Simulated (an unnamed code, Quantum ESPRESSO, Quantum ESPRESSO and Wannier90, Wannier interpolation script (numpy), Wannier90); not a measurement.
# 1T HfTe2 monolayer: spin Hall conductivity from Wannier functions

Wanted: a Wannier model of 1T HfTe2 monolayer with spin–orbit coupling and its spin Hall conductivity.

Program: Quantum ESPRESSO and Wannier90. Level of theory: PBE, plane waves, spinors with spin–orbit coupling; Wannier interpolation. Results are calculated unless marked as measured.

This is a report of a sequence of runs, with most program output left out.

**1. The structure**

The cell holds 3 atoms: 1 Hf and 2 Te. Cell: a = 4.294 Å, b = 4.294 Å, c = 16.610 Å, α = 90.0°, β = 90.0°, γ = 120.0°. own sheet built from covalent radii, 13 A of vacuum; start for a relaxation. Vacuum lies along c.

 

**2. Coarse relaxation**

The built sheet is only a guess, so atoms and in-plane cell are relaxed first, cheaply: no spin–orbit coupling and a coarse mesh. The height of the cell is held.

Contents of input.yaml:

```yaml
crystal:
  lattice:
    - [4.29436, 0.0, 0.0]
    - [-2.14718, 3.719025, 0.0]
    - [0.0, 0.0, 16.61]
  atoms:
    - { symbol: Hf, position: [0.0, 0.0, 0.5] }
    - { symbol: Te, position: [0.33333333, 0.66666667, 0.60873186] }
    - { symbol: Te, position: [0.66666667, 0.33333333, 0.39126814] }
kpoints:
  mp_grid: { grid: [5, 5, 1] }
scf:
  occupations: { method: fermi_dirac, width: 0.05 }
  max_iter: 100
  lower_state_search: "off"
hamiltonian:
  xc: pbe
  pseudopotentials: { kind: paw, paw: { folder: soft_1 } }
relax:
  adjacent_minimum: "off"
  f_tol: 0.05
  max_steps: 40
  cell: { fix: [c, alpha, beta] }
```

Launch:

```bash
$ dft run input.yaml --threads 4 --pin off --max-ram 10240MiB --backend cpu --events-out ev --progress --plain --runs-dir out
```

Elapsed: 4.7 s, on 4 threads of Arm Neoverse V2, shared host; peak memory 0.52 GiB.

Relaxation path:

| step | energy less that of the first step (eV) | largest force component (eV/Å) | pressure (GPa) | volume (Å³) |
| --- | --- | --- | --- | --- |
| 1 | 0.0000 | 1.1856 | -2.97 | 265.28 |
| 2 | -0.3255 | 0.4559 | -0.15 | 252.72 |
| 3 | -0.4470 | 0.1067 | -0.32 | 237.62 |
| 4 | -0.4692 | 0.1229 | 0.22 | 219.20 |
| 5 | -0.4825 | 0.0079 | -0.03 | 225.88 |
| 6* | -0.4806 | 0.0072 | -0.03 | 225.88 |

Relaxation steps marked * repeat the geometry before them on a plane-wave basis chosen anew for their cell, so energy and pressure can jump there.

Forces are held to the 12 operations that the run works with; a distortion that breaks them can't arise in this run.

| cell as run | before | after | change |
| --- | --- | --- | --- |
| a (Å) | 4.294 | 3.963 | -7.7 % |
| b (Å) | 4.294 | 3.963 | -7.7 % |

The atoms that moved most (Å, along periodic axes as changes of fractional coordinates times the final cell, across vacuum about the mean position):

| atom | dx | dy | dz | length |
| --- | --- | --- | --- | --- |
| Te2 | 0.000 | 0.000 | -0.023 | 0.023 |
| Te3 | 0.000 | 0.000 | 0.023 | 0.023 |

Final coordinates:

```
Hf Te
1.0
     3.96264    0.00000    0.00000
    -1.98132    3.43175    0.00000
     0.00000    0.00000   16.61000
Hf Te
1 2
Direct
  0.00000 0.00000 0.50000
  0.33333 0.66667 0.60735
  0.66667 0.33333 0.39265
```

**3. Relaxation**

A finer mesh and a tighter force limit finish the relaxation; a new start also renews the basis for the changed cell.

input.yaml, the sections that differ from step 2:

```yaml
crystal:
  lattice:
    - [3.9626399499, 0.0, 0.0]
    - [-1.9813199749, 3.4317468626, 0.0]
    - [0.0, 0.0, 16.61]
  atoms:
    - { symbol: Hf, position: [0.0, 0.0, 0.5] }
    - { symbol: Te, position: [0.3333333333, 0.6666666667, 0.6073462056] }
    - { symbol: Te, position: [0.6666666667, 0.3333333333, 0.3926537944] }
kpoints:
  mp_grid: { grid: [7, 7, 1] }
relax:
  adjacent_minimum: "off"
  f_tol: 0.01
  max_steps: 60
  cell: { fix: [c, alpha, beta] }
# scf, hamiltonian: as in step 2
```

It took 3.4 s on 4 threads; peak memory 0.53 GiB.

Relaxation path:

| step | energy less that of the first step (eV) | largest force component (eV/Å) | pressure (GPa) | volume (Å³) |
| --- | --- | --- | --- | --- |
| 1 | 0.0000 | 0.0450 | 0.01 | 225.88 |
| 2 | 0.0006 | 0.1017 | 0.13 | 227.83 |
| 3 | -0.0006 | 0.0074 | 0.02 | 227.07 |
| 4* | -0.0007 | 0.0073 | 0.02 | 227.07 |

Relaxation steps marked * repeat the geometry before them on a plane-wave basis chosen anew for their cell, so energy and pressure can jump there. Relaxation step 2 was tried and not accepted.

The run keeps the 12 symmetry operations that it works with, so distortions that break them were not tested.

| cell as run | before | after | change |
| --- | --- | --- | --- |
| a (Å) | 3.963 | 3.973 | +0.3 % |
| b (Å) | 3.963 | 3.973 | +0.3 % |

The atoms that moved most (Å, along periodic axes as changes of fractional coordinates times the final cell, across vacuum about the mean position):

| atom | dx | dy | dz | length |
| --- | --- | --- | --- | --- |
| Te2 | 0.000 | 0.000 | -0.010 | 0.010 |
| Te3 | 0.000 | 0.000 | 0.010 | 0.010 |

The relaxed structure:

```xyz
3
Lattice="3.9731 0.0000 0.0000 -1.9866 3.4408 0.0000 0.0000 0.0000 16.6100" Properties=species:S:1:pos:R:3
Hf    0.0000    0.0000    8.3050
Te    0.0000    2.2939   10.0779
Te    1.9866    1.1469    6.5321
```

The relaxations use PAW potentials, the runs below norm-conserving ones.

**4. The state with spin–orbit coupling**

A spin Hall current needs spin–orbit coupling here, so the states are spinors from the start. The run fixes the density and the energy scale for the windows of the Wannier step.

Contents of scf.in:

```
&control
  calculation = 'scf', prefix = 'w', outdir = './tmp', pseudo_dir = './pseudo'
/
&system
  ibrav = 0, nat = 3, ntyp = 2
  ecutwfc = 68
  occupations = 'smearing', smearing = 'fd', degauss = 0.003675
  nbnd = 59
  noncolin = .true., lspinorb = .true.
/
&electrons
  conv_thr = 1e-09, mixing_beta = 0.4, mixing_mode = 'plain', electron_maxstep = 100
/
CELL_PARAMETERS angstrom
 3.97312449 -0.00000000 0.00000000
 -1.98656225 3.44082674 -0.00000000
 0.00000000 -0.00000000 16.61000000
ATOMIC_SPECIES
 Hf 1.0 Hf.upf
 Te 1.0 Te.upf
ATOMIC_POSITIONS crystal
 Hf 0.00000000 -0.00000000 0.50000000
 Te 0.33333333 0.66666667 0.60673931
 Te 0.66666667 0.33333333 0.39326069
K_POINTS automatic
 6 6 1 0 0 0
```

Launch:

```bash
$ OMP_NUM_THREADS=1 mpirun -n 4 pw.x -nk 4 -in scf.in > scf.out
```

Numbers from this step:

| Item | Value |
| --- | --- |
| Fermi energy | 1.232 eV |

The run, held to time reversal, converged; its Fermi energy lies at 1.23 eV on this program's zero.

**5. States along a path**

A path that lies mostly off the mesh serves as the test of the interpolation.

Contents of bands.in:

```
&control
  calculation = 'bands', prefix = 'w', outdir = './tmp', pseudo_dir = './pseudo', verbosity = 'low'
/
&system
  ibrav = 0, nat = 3, ntyp = 2
  ecutwfc = 68
  occupations = 'smearing', smearing = 'fd', degauss = 0.003675
  nbnd = 59
  noncolin = .true., lspinorb = .true.
/
&electrons
  conv_thr = 1e-09, mixing_beta = 0.4, mixing_mode = 'plain', electron_maxstep = 100, diago_full_acc = .true.
/
CELL_PARAMETERS angstrom
 3.97312449 -0.00000000 0.00000000
 -1.98656225 3.44082674 -0.00000000
 0.00000000 -0.00000000 16.61000000
ATOMIC_SPECIES
 Hf 1.0 Hf.upf
 Te 1.0 Te.upf
ATOMIC_POSITIONS crystal
 Hf 0.00000000 -0.00000000 0.50000000
 Te 0.33333333 0.66666667 0.60673931
 Te 0.66666667 0.33333333 0.39326069
K_POINTS crystal_b
4
 0.00000000 0.00000000 0.00000000 10
 0.50000000 0.00000000 0.00000000 10
 0.33333333 0.33333333 -0.00000000 10
 0.00000000 0.00000000 0.00000000 10
```

Launch:

```bash
$ OMP_NUM_THREADS=1 mpirun -n 4 pw.x -nk 4 -in bands.in > bands.out
```

**6. Non-self-consistent run**

This interface needs every point of a uniform mesh, without symmetry, and many empty states for the outer window.

Contents of nscf.in:

```
&control
  calculation = 'nscf', prefix = 'w', outdir = './tmp', pseudo_dir = './pseudo', verbosity = 'low'
/
&system
  ibrav = 0, nat = 3, ntyp = 2
  ecutwfc = 68
  occupations = 'smearing', smearing = 'fd', degauss = 0.003675
  nbnd = 122
  noncolin = .true., lspinorb = .true.
  nosym = .true., noinv = .true.
/
&electrons
  conv_thr = 1e-09, mixing_beta = 0.4, mixing_mode = 'plain', electron_maxstep = 100, diago_full_acc = .true.
/
CELL_PARAMETERS angstrom
 3.97312449 -0.00000000 0.00000000
 -1.98656225 3.44082674 -0.00000000
 0.00000000 -0.00000000 16.61000000
ATOMIC_SPECIES
 Hf 1.0 Hf.upf
 Te 1.0 Te.upf
ATOMIC_POSITIONS crystal
 Hf 0.00000000 -0.00000000 0.50000000
 Te 0.33333333 0.66666667 0.60673931
 Te 0.66666667 0.33333333 0.39326069
K_POINTS crystal
16
 0.0000000000 0.0000000000 0.0000000000 0.06250000
 0.0000000000 0.2500000000 0.0000000000 0.06250000
 0.0000000000 0.5000000000 0.0000000000 0.06250000
 ... (the rest of the uniform mesh)
```

Launch:

```bash
$ OMP_NUM_THREADS=1 mpirun -n 4 pw.x -nk 4 -in nscf.in > nscf.out
```

**7. The interface to Wannier90**

Overlaps between neighbouring points give spreads and the position operator; the spin matrices serve the spin current.

Contents of pw2wan.in:

```
&inputpp
  outdir = './tmp', prefix = 'w', seedname = 'w'
  write_mmn = .true., write_amn = .true., write_spn = .true., spn_formatted = .true.
/
```

Launch:

```bash
$ OMP_NUM_THREADS=1 mpirun -n 4 pw2wannier90.x -in pw2wan.in > pw2wannier90.out
```

**8. Wannier90**

The subspace is chosen for smoothness across the zone with the frozen states kept; with no localisation steps the functions are the projections of the trial orbitals on that subspace.

Contents of w.win:

```
num_wann = 28
num_bands = 94
exclude_bands = 1-28
dis_win_max = 18.11
dis_froz_max = 4.23
dis_num_iter = 100
dis_conv_tol = 1e-7
dis_mix_ratio = 0.8
num_iter = 0
conv_tol = 1e-6
conv_window = 4
num_print_cycles = 50
guiding_centres = true
spinors = true
spn_formatted = true
write_u_matrices = true
begin projections
f=0.000000,-0.000000,0.500000:s;d
f=0.333333,0.666667,0.606739:s;p
f=0.666667,0.333333,0.393261:s;p
end projections
begin unit_cell_cart
ang
 3.97312449 -0.00000000 0.00000000
 -1.98656225 3.44082674 -0.00000000
 0.00000000 -0.00000000 16.61000000
end unit_cell_cart
begin atoms_frac
Hf 0.00000000 -0.00000000 0.50000000
Te 0.33333333 0.66666667 0.60673931
Te 0.66666667 0.33333333 0.39326069
end atoms_frac
mp_grid = 4 4 1
begin kpoints
 0.0000000000 0.0000000000 0.0000000000
 0.0000000000 0.2500000000 0.0000000000
 0.0000000000 0.5000000000 0.0000000000
 ... (the rest of the uniform mesh)
end kpoints
```

Launch:

```bash
$ OMP_NUM_THREADS=1 mpirun -n 4 wannier90.x w > wannier90.out
```

Numbers from this step:

```yaml
gauge_invariant_spread: 44.35 Å²
diagonal_spread: 0.08219 Å²
off_diagonal_spread: 14.10 Å²
total_spread: 58.53 Å²
```

**9. Check of the interpolation**

Before any sum the model is held against the path.

Contents of w.win:

```
(the same file with)
geninterp = true
```

Launch:

```bash
$ OMP_NUM_THREADS=1 postw90.x w > geninterp.out
```

Wannier model against the run's bands. Electronic bands along the path, in eV, zero at the Fermi level; # counts the bands kept:

| point | #9 | #10 | #11 | #12 | #13 | #14 | #15 | #16 |
| --- | --- | --- | --- | --- | --- | --- | --- | --- |
| Γ | 0.03 | 0.03 | 0.65 | 0.65 | 0.79 | 0.79 | 0.93 | 0.93 |
| halfway | -1.28 | -1.28 | -0.73 | -0.73 | 0.39 | 0.39 | 1.93 | 1.93 |
| M | -1.99 | -1.99 | -0.99 | -0.99 | 0.01 | 0.01 | 2.31 | 2.31 |
| halfway | -2.29 | -2.29 | -1.80 | -1.80 | 0.87 | 0.87 | 2.22 | 2.22 |
| K | -2.16 | -2.16 | -2.12 | -2.12 | 1.61 | 1.61 | 1.96 | 1.96 |
| halfway | -1.73 | -1.73 | -1.01 | -1.01 | 1.02 | 1.02 | 1.49 | 1.49 |
| Γ | 0.03 | 0.03 | 0.65 | 0.65 | 0.79 | 0.79 | 0.93 | 0.93 |

The same for DFT:

| point | #9 | #10 | #11 | #12 | #13 | #14 | #15 | #16 |
| --- | --- | --- | --- | --- | --- | --- | --- | --- |
| Γ | 0.03 | 0.03 | 0.65 | 0.65 | 0.79 | 0.79 | 0.93 | 0.93 |
| M | -1.99 | -1.99 | -0.99 | -0.99 | 0.01 | 0.01 | 2.31 | 2.31 |
| K | -2.18 | -2.18 | -2.16 | -2.16 | 1.51 | 1.51 | 1.93 | 1.93 |
| Γ | 0.03 | 0.03 | 0.65 | 0.65 | 0.79 | 0.79 | 0.93 | 0.93 |

Read from the output:

- miss along the path near the Fermi energy, r.m.s.: 0.0219 eV
- miss along the path near the Fermi energy, largest: 0.0935 eV

**10. Interpolation on dense meshes**

The spin Berry curvature peaks sharply where spin–orbit coupling splits states near the Fermi energy, so the sum is repeated on finer meshes, and a temperature smooths the occupation step.

A script takes Wannier90's subspace and gauge as they are, with no iterations of its own, and reads the exact spin matrices. Pairs of states closer than 0.02 eV are damped in the spin and orbital sums (the key broadening serves the optics alone). Meshes are rounded to multiples of the Wannier mesh, and the results are averaged over the point group, which imposes its zeros and equalities. The cell holds 16.6 Å along the normal, vacuum included. Logs give S/cm of that cell; tables and results give the sheet's conductance, and components with a current or field along the normal have no meaning.

Contents of berry.in:

```
seed = w
model = wannier90
reduce_mesh = true
fermi_energy = 1.23181
temperature = 100
threads = 4
electrons = 16
meshes = 48 48 1  100 100 1  152 152 1
outer_window = -10.91 18.11
frozen_window = -10.91 4.23
broadening = 0.2
filled_bands = 16
```

Launch:

```bash
$ python berry.py berry.in
```

Wall time 3.2 s (4 threads); peak memory 0.15 GiB; 9.1 s of CPU time.

Counting electrons on the dense mesh moves the Fermi energy by +62 meV from the typed one; the mesh and smearing of the self-consistent run and the miss of the model all enter. All sums of the script use the moved value.

The model follows the run's bands within 1.5 eV of the Fermi energy to 22 meV r.m.s. and 94 meV at worst, inside the 50 and 400 meV that were set as limits.

On the meshes from coarse to fine the spin Hall component z:xy at 100 K reads 0.015, 0.028 and 0.024 (hbar/e) e²/h. The value is small, and the last step changes it by about 0.003.

Hybrid Wannier centre against k along the second vector; 7 of 16 lines; values in fraction of the first vector:

| k along the second vector | 1 | 2 | 3 | 4 | 5 | 6 | 7 |
| --- | --- | --- | --- | --- | --- | --- | --- |
| 0.000 | 0.265 | 0.265 | 0.301 | 0.301 | 0.325 | 0.325 | 0.434 |
| 0.033 | 0.237 | 0.263 | 0.288 | 0.314 | 0.325 | 0.327 | 0.417 |
| 0.083 | 0.231 | 0.258 | 0.29 | 0.299 | 0.327 | 0.329 | 0.42 |
| 0.117 | 0.233 | 0.258 | 0.289 | 0.294 | 0.329 | 0.331 | 0.422 |
| 0.167 | 0.242 | 0.261 | 0.288 | 0.291 | 0.331 | 0.333 | 0.424 |
| 0.200 | 0.249 | 0.265 | 0.286 | 0.291 | 0.332 | 0.333 | 0.425 |
| 0.233 | 0.257 | 0.27 | 0.285 | 0.29 | 0.332 | 0.334 | 0.426 |
| 0.283 | 0.27 | 0.278 | 0.286 | 0.289 | 0.334 | 0.335 | 0.427 |
| 0.317 | 0.278 | 0.281 | 0.287 | 0.288 | 0.335 | 0.336 | 0.427 |
| 0.367 | 0.283 | 0.285 | 0.291 | 0.294 | 0.338 | 0.34 | 0.428 |
| 0.400 | 0.283 | 0.286 | 0.295 | 0.298 | 0.342 | 0.343 | 0.428 |
| 0.433 | 0.284 | 0.286 | 0.298 | 0.3 | 0.345 | 0.346 | 0.428 |
| 0.483 | 0.285 | 0.286 | 0.301 | 0.301 | 0.349 | 0.349 | 0.429 |
| 0.517 | 0.285 | 0.286 | 0.301 | 0.301 | 0.349 | 0.349 | 0.429 |
| 0.567 | 0.284 | 0.286 | 0.298 | 0.3 | 0.345 | 0.346 | 0.428 |
| 0.600 | 0.283 | 0.286 | 0.295 | 0.298 | 0.342 | 0.343 | 0.428 |
| 0.633 | 0.283 | 0.285 | 0.291 | 0.294 | 0.338 | 0.34 | 0.428 |
| 0.683 | 0.278 | 0.281 | 0.287 | 0.288 | 0.335 | 0.336 | 0.427 |
| 0.717 | 0.27 | 0.278 | 0.286 | 0.289 | 0.334 | 0.335 | 0.427 |
| 0.767 | 0.257 | 0.27 | 0.285 | 0.29 | 0.332 | 0.334 | 0.426 |
| 0.800 | 0.249 | 0.265 | 0.286 | 0.291 | 0.332 | 0.333 | 0.425 |
| 0.833 | 0.242 | 0.261 | 0.288 | 0.291 | 0.331 | 0.333 | 0.424 |
| 0.883 | 0.233 | 0.258 | 0.289 | 0.294 | 0.329 | 0.331 | 0.422 |
| 0.917 | 0.231 | 0.258 | 0.29 | 0.299 | 0.327 | 0.329 | 0.42 |
| 0.967 | 0.237 | 0.263 | 0.288 | 0.314 | 0.325 | 0.327 | 0.417 |
| 1.000 | 0.265 | 0.265 | 0.301 | 0.301 | 0.325 | 0.325 | 0.434 |

The flow of the hybrid Wannier centres of the lowest 16 bands gives Z₂ = 0; the Fermi energy cuts bands, so no quantised response follows.

T = 100 K, mesh [152, 152, 1]. The spin Hall conductivity, z:xy by shift of the Fermi energy, zero at the neutral filling:

shift of the Fermi energy (eV), spin Hall conductivity, z:xy ((hbar/e) e²/h) and a bar from the least value:
```
    -1.50      0.206 ######################
    -1.40      0.265 ########################
    -1.35      0.276 ########################
    -1.25      0.298 #########################
    -1.20      0.304 #########################
    -1.10      0.311 #########################
    -1.00      0.348 ##########################
    -0.95      0.363 ###########################
    -0.85      0.404 ############################
    -0.75      0.443 #############################
    -0.70      0.457 ##############################
    -0.60      0.467 ##############################
    -0.55      0.466 ##############################
    -0.45      0.447 #############################
    -0.35      0.405 ############################
    -0.30      0.375 ###########################
    -0.20      0.291 ########################
    -0.10      0.175 #####################
    -0.05      0.101 ##################
     0.00      0.024 ################
     0.05     -0.039 ##############
     0.10     -0.096 ############
     0.20     -0.186 #########
     0.30     -0.244 #######
     0.35     -0.260 #######
     0.45     -0.264 #######
     0.55     -0.195 #########
     0.60     -0.110 ############
     0.70     -0.119 ###########
     0.75     -0.222 ########
     0.85     -0.469 
     0.95     -0.438 #
     1.00     -0.391 ##
     1.10     -0.351 ####
     1.20     -0.356 ####
     1.25     -0.341 ####
     1.35     -0.287 ######
     1.40     -0.251 #######
     1.50     -0.063 #############
```

**11. Spin Hall conductivity by postw90**

postw90 gives one component by its own formula, as a check of size and sign.

Contents of w.win:

```
(the same file with)
berry = true
berry_task = shc
shc_method = qiao
berry_kmesh = 44 44 1
shc_alpha = 1
shc_beta = 2
shc_gamma = 3
kubo_adpt_smr = false
kubo_smr_fixed_en_width = 0.1
fermi_energy_min = 0.2318
fermi_energy_max = 2.2318
fermi_energy_step = 0.1
```

Launch:

```bash
$ OMP_NUM_THREADS=1 mpirun -n 4 postw90.x w > shc.out
```

T = 0 K, mesh [44, 44, 1]. Table of spin Hall conductivity, z:xy by shift of the Fermi energy, zero at the Fermi energy typed for the model:

| shift of the Fermi energy (eV) | spin Hall conductivity, z:xy ((hbar/e) e²/h) |
| --- | --- |
| -1.000 | 0.305 |
| -0.900 | 0.347 |
| -0.800 | 0.368 |
| -0.700 | 0.415 |
| -0.600 | 0.412 |
| -0.500 | 0.431 |
| -0.400 | 0.429 |
| -0.300 | 0.373 |
| -0.200 | 0.277 |
| -0.100 | 0.22 |
| 0.000 | 0.085 |
| 0.100 | -0.073 |
| 0.200 | -0.13 |
| 0.300 | -0.21 |
| 0.400 | -0.243 |
| 0.500 | -0.261 |
| 0.600 | -0.211 |
| 0.700 | -0.078 |
| 0.800 | -0.23 |
| 0.900 | -0.36 |
| 1.000 | -0.418 |

The scan is centred on the Fermi energy typed for the model. At zero temperature and on this coarse mesh it is a rough check: at zero shift it gives 0.085 against 0.024 from the script's dense sum, whose Fermi energy is moved by +62 meV.

**12. Summary of results**

- spin Hall conductivity z:xy (spin:current,field) at 100 K: 0.024 (hbar/e) e²/h
- orbital Hall conductivity z:xy at 100 K, atom-centred L of all projected shells: -0.584 (hbar/e) e²/h
- Wannier functions: 28, miss along the path 22 meV r.m.s. near the Fermi energy
- Z₂ index of the sheet: 0

In words: The spin Hall conductivity z:xy is 0.024 (hbar/e) e²/h. Within ±1.0 eV this spin Hall component is largest in size, about -0.51, with the Fermi energy shifted by 0.90 eV, and it changes sign in that range; away from zero shift the mesh wasn't checked. The largest component of the tensor is another one, x:xx with 0.105 on the last mesh and 0.105 on the one before. The flow of the hybrid Wannier centres of the lowest 16 bands gives Z₂ = 0; the Fermi energy cuts bands, so no quantised response follows. Only the intrinsic part is computed; wherever there are carriers, scattering adds side-jump and skew parts of either sign.

[Logs and program files are shortened in this print: banners, set-up blocks, solver, clock and traceback lines can be left out without a mark of their own.]

[Logs are printed without paths, hosts, clocks, repeated set-up lines and the standing remarks that a program may print on its own settings, such as how far it seeks lower states.]

[Hosts, paths, dates, database ids (printed as entryN), source tags and the programs' standing remarks are cut or masked in the printed files.]

[Where a cell is said to come from a database of computed structures, the database is the Materials Project.]

[Lattice constants of own cells that a recipe calls measured were typed without a cited source.]

[This study's Quantum ESPRESSO runs used version 7.5.]
